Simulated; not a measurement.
**A faulty run on random wurtzite alloy of AlN and GaN (72 atoms)**

Program: an electronic-structure code. The cell: 32 Al, 36 N and 4 Ga.

Contents of input.yaml:

```yaml
crystal:
  lattice:
    - [9.3618, 0.0, 0.0]
    - [-4.6809, 8.10756, 0.0]
    - [0.0, 0.0, 10.0092]
  atoms:
    - { symbol: Al, position: [0.00177, 0.00213, 0.00108] }
    - { symbol: "N", position: [0.11097, 0.22513, 0.05968] }
    - { symbol: Al, position: [0.11106, 0.22216, 0.24809] }
    - { symbol: "N", position: [0.99673, 0.00159, 0.30812] }
    - { symbol: Al, position: [0.00145, 0.00162, 0.49911] }
    - { symbol: "N", position: [0.10948, 0.22447, 0.5597] }
    - { symbol: Al, position: [0.11061, 0.22398, 0.74719] }
    - { symbol: "N", position: [0.00302, 0.00476, 0.80833] }
    - { symbol: Al, position: [0.99934, 0.33641, 0.00045] }
    - { symbol: "N", position: [0.10472, 0.55225, 0.05949] }
    - { symbol: Al, position: [0.1087, 0.55463, 0.24848] }
    - { symbol: "N", position: [0.9988, 0.33458, 0.31005] }
    - { symbol: Ga, position: [0.00177, 0.33781, 0.49639] }
    - { symbol: "N", position: [0.11027, 0.55477, 0.56044] }
    - { symbol: Al, position: [0.10676, 0.55209, 0.74992] }
    - { symbol: "N", position: [0.99953, 0.33499, 0.80857] }
    - { symbol: Al, position: [0.99623, 0.66496, 0.9973] }
    - { symbol: "N", position: [0.11083, 0.88757, 0.05756] }
    [... 48 atom lines left out ...]
    - { symbol: Ga, position: [0.77631, 0.88643, 0.24941] }
    - { symbol: "N", position: [0.66816, 0.66563, 0.30907] }
    - { symbol: Al, position: [0.66676, 0.66085, 0.50291] }
    - { symbol: "N", position: [0.78009, 0.88808, 0.55549] }
    - { symbol: Al, position: [0.77718, 0.88966, 0.74872] }
    - { symbol: "N", position: [0.66418, 0.66568, 0.80934] }
kpoints:
  mp_grid: { grid: [1, 1, 1] }
hamiltonian:
  xc: pbe
  hubbard: { sites: [{ species: "N", l: p, u_eff: -5.0 }] }
scf:
  occupations: { method: fixed }
  max_iter: 60
output:
  forces: true
```

On the command line:

```bash
> dft run input.yaml --threads 4 --pin off --max-ram 8192MiB --backend cpu --events-out ev --progress --plain --runs-dir out
```

Numbers of over 12 decimals in the logs are rounded to 6 here.

The log of the run:

```text
Al: projections on atomic orbitals take those of the free atom [Ne] 3s2 3p1, of charge +0.00 (hamiltonian.pseudopotentials.projection_atoms); the dataset's partial waves leave at most 3.3e-8 of an orbital's norm unspanned inside its sphere
N: projections on atomic orbitals take those of the free atom [He] 2s2 2p3, of charge +0.00 (hamiltonian.pseudopotentials.projection_atoms); the dataset's partial waves leave at most 9.3e-9 of an orbital's norm unspanned inside its sphere
Ga: projections on atomic orbitals take those of the free atom [Ar] 3d10 4s2 4p1, of charge +0.00 (hamiltonian.pseudopotentials.projection_atoms); the dataset's partial waves leave at most 1.1e-6 of an orbital's norm unspanned inside its sphere
Engine: dft, x86_64-unknown-linux-gnu
Pseudopotentials: kind: paw
Pseudopotential: Al, paw, valence charge 3, recommended cutoff 420 eV (normal), Al.paw
Pseudopotential: N, paw, valence charge 5, recommended cutoff 420 eV (normal), N.paw
Pseudopotential: Ga, paw, valence charge 13, recommended cutoff 420 eV (normal), Ga.paw
[... 5 lines on functional and potentials left out ...]
Crystal: 72 atoms, lattice volume = 759.712 Å³
Basis set: ecut = 420 eV, 14817 PW (Γ), exchange–correlation on 128×128×144 points (8 copies of the dense FFT grid, shifted against one another)
Bands: 236, of which v1, the nominal top of the filled ones, is band 164 counted from 1 (163 counted from 0)
Symmetry: 1 space group operations
Space group: P1 (ITA 1), of the structure as read, at distance tolerance 9.1e-5 Å
k-points: 1
[... 7 lines on functional and potentials left out ...]
Initial density: superposition of atomic densities (chi_scale 0.1, normalization cell, long waves of neutral atoms under a Hubbard term (reshape's long-wave potential 0.33 eV rms, cloud 1.93 Å wide))
Initial wavefunctions: pseudopotential atomic-orbital guess
Functional: x = pbe(κ = 0.804, μ = 0.219515), c = pbe(β = 0.066725)
SCF iter   1: F=—  HF=-46427.780319 eV  |F-HF|=—  |Δ(HF+E_count)|=         —  Δρ=1.38e-1  dr2=1.69e2  ethr=3.10e-3  ⟨swp⟩=5.0  Hψ=745  notcnv=0  defer=68
preconditioner: auto → Resta (q_TF=auto, 2.372 Å⁻¹)  ε∞=3.6  [insulator: Δε(μ)=5.030 eV  Ē_g=15.153 eV  n_scr=162 (ndim 8)  ℏωp=24.4 eV  f_vac=0.000  ε∞_Penn≈3.6]
SCF iter   2: F=—  HF=-46348.852222 eV  |F-HF|=—  |Δ(HF+E_count)|=    7.89e1  Δρ=5.08e-2  dr2=9.10e0  ethr=3.10e-3  ⟨swp⟩=3.0  Hψ=497  notcnv=0  defer=69
SCF iter   3: F=—  HF=-46343.856609 eV  |F-HF|=—  |Δ(HF+E_count)|=    5.00e0  Δρ=2.39e-2  dr2=2.33e0  ethr=2.77e-3  ⟨swp⟩=2.0  Hψ=247  notcnv=0  defer=69
SCF iter   4: F=—  HF=-46342.772053 eV  |F-HF|=—  |Δ(HF+E_count)|=    1.08e0  Δρ=2.61e-3  dr2=5.47e-2  ethr=7.12e-4  ⟨swp⟩=2.0  Hψ=297  notcnv=0  defer=70
SCF iter   5: F=—  HF=-46342.787639 eV  |F-HF|=—  |Δ(HF+E_count)|=   1.56e-2  Δρ=2.10e-3  dr2=2.72e-2  ethr=1.67e-5  ⟨swp⟩=3.0  Hψ=339  notcnv=0  defer=70
SCF iter   6: F=—  HF=-46342.781787 eV  |F-HF|=—  |Δ(HF+E_count)|=   5.85e-3  Δρ=2.99e-4  dr2=6.04e-4  ethr=8.28e-6  ⟨swp⟩=2.0  Hψ=336  notcnv=0  defer=70
SCF iter   7: F=—  HF=-46342.782115 eV  |F-HF|=—  |Δ(HF+E_count)|=   3.27e-4  Δρ=1.73e-4  dr2=2.27e-4  ethr=1.84e-7  ⟨swp⟩=2.0  Hψ=336  notcnv=0  defer=69
SCF iter   8: F=—  HF=-46342.782109 eV  |F-HF|=—  |Δ(HF+E_count)|=   5.48e-6  Δρ=6.93e-5  dr2=3.47e-5  ethr=6.92e-8  ⟨swp⟩=2.0  Hψ=335  notcnv=0  defer=64
SCF iter   9: F=—  HF=-46342.782919 eV  |F-HF|=—  |Δ(HF+E_count)|=   8.10e-4  Δρ=1.71e-5  dr2=2.21e-6  ethr=1.06e-8  ⟨swp⟩=3.0  Hψ=341  notcnv=0  defer=66
SCF iter  10: F=—  HF=-46342.782920 eV  |F-HF|=—  |Δ(HF+E_count)|=   6.04e-7  Δρ=8.58e-6  dr2=5.65e-7  ethr=6.74e-10  ⟨swp⟩=2.0  Hψ=336  notcnv=0  defer=66
SCF iter  11: F=-46342.782920 eV  HF=-46342.782920 eV  |F-HF|=9.20e-9  |Δ(HF+E_count)|=   1.03e-7  Δρ=1.46e-6  dr2=1.07e-8  ethr=3.05e-11  ⟨swp⟩=2.0  Hψ=728  notcnv=0
SCF 1 converged in 11 iterations: F = -46342.782920 eV  dr2 = 1.07e-8
[...]
SCF converged after 11 iterations
Free energy (F): -46342.782920 eV
Harris-Foulkes:  -46342.782920 eV  (|F-HF|=9.20e-9)
Internal energy: -46342.782920 eV  (E = F + TS)
E sigma→0 (E₀):  -46342.782920 eV
Fermi energy:    8.308798 eV
--- Per-component energies (eV) ---
  E_band       = 549.607984
  E_kinetic    = 6047.338712
  E_local      = -18335.164371  (includes V_loc(G=0)·N_el)
  E_nonlocal   = 3673.932146
  E_hartree    = 7715.752432
  E_xc         = -3770.588047
  E_vxc        = -3986.894739  (∫ρ·V_xc dr)
  E_hubbard    = -102.441523  (on-site DFT+U / exact-exchange correction)
  E_vhub       = 197.575401  (the Hubbard potential's part of the band-sum identity)
  E_paw        = -27516.327278  (= ΣΔE_a)
  E_vpaw       = -2478.694844  (= ΣTr[D̂ρ^β])
  E_aug_tail   = 0.002783  (compensation charges beyond the density's cutoff)
  E_ewald      = -14055.287774
  E_smearing   = -0.000000  (= −TS)
  E_closure    = -0.000000  (closes the sum)
  Σ components = -46342.782920   (vs F -46342.782920, Δ=0.00e0)
--- Forces (eV/Å), atoms counted from 1 ---
  atom   1  Al     0.29258314     0.06096226    -0.32152112
  atom   2  N      0.42932125     0.12941988    -0.31227822
  atom   3  Al    -0.10479003     0.26931859     0.48041809
  atom   4  N      1.51658183     0.57678998     0.50007919
  atom   5  Al    -0.01262535    -0.01341711     0.20548320
  atom   6  N      1.29751175    -0.40921539    -0.13312464
  atom   7  Al     0.26620661     0.13927063     0.50742635
  atom   8  N     -0.14090831    -0.51127888     0.05131074
  atom   9  Al     0.59382842    -0.43453663    -0.32066542
  atom  10  N      0.35597270     0.69695870    -0.30298793
  atom  11  Al     0.02289719     0.34159763     0.40084446
  atom  12  N      0.32804381    -0.16513946    -1.86138041
  atom  13  Ga    -0.41761761    -0.72076191     0.68190448
  atom  14  N     -0.13399097     1.38299430     0.25274739
[...]
atom  71  Al     0.49783008     0.09942447    -0.04666030
  atom  72  N      0.88232347     0.63522312     0.27353384
  max |Σ_I F_I| component: 2.97e-4 eV/Å
Occupation matrices written to <dir>
```

Wall time 3.2 s (4 threads of INTEL XEON PLATINUM 8581C at 2.30GHz (Emerald Rapids), shared host); peak memory 0.96 GiB; 11 s of CPU time.

Against a sound run (Kohn-Sham DFT, PBE, PAW (set soft_2), plane waves):

* r.m.s. difference of force components: 32.23 meV/Å
* longest difference of force vectors: 136.4 meV/Å
* force difference over r.m.s. force: 5.923 %

What is at fault here, and what would mend it?

A negative U: hamiltonian.hubbard.sites = [{"species": "N", "l": "p", "u_eff": -5.0}].

The fix is to take out hamiltonian.hubbard.sites.

The run converged all the same, so the exit status doesn't show the fault.

[Logs are printed without paths, hosts, clocks, repeated set-up lines and the standing remarks that a program may print on its own settings, such as how far it seeks lower states.]

[Hosts, paths, dates, database ids (printed as entryN), source tags and the programs' standing remarks are cut or masked in the printed files.]
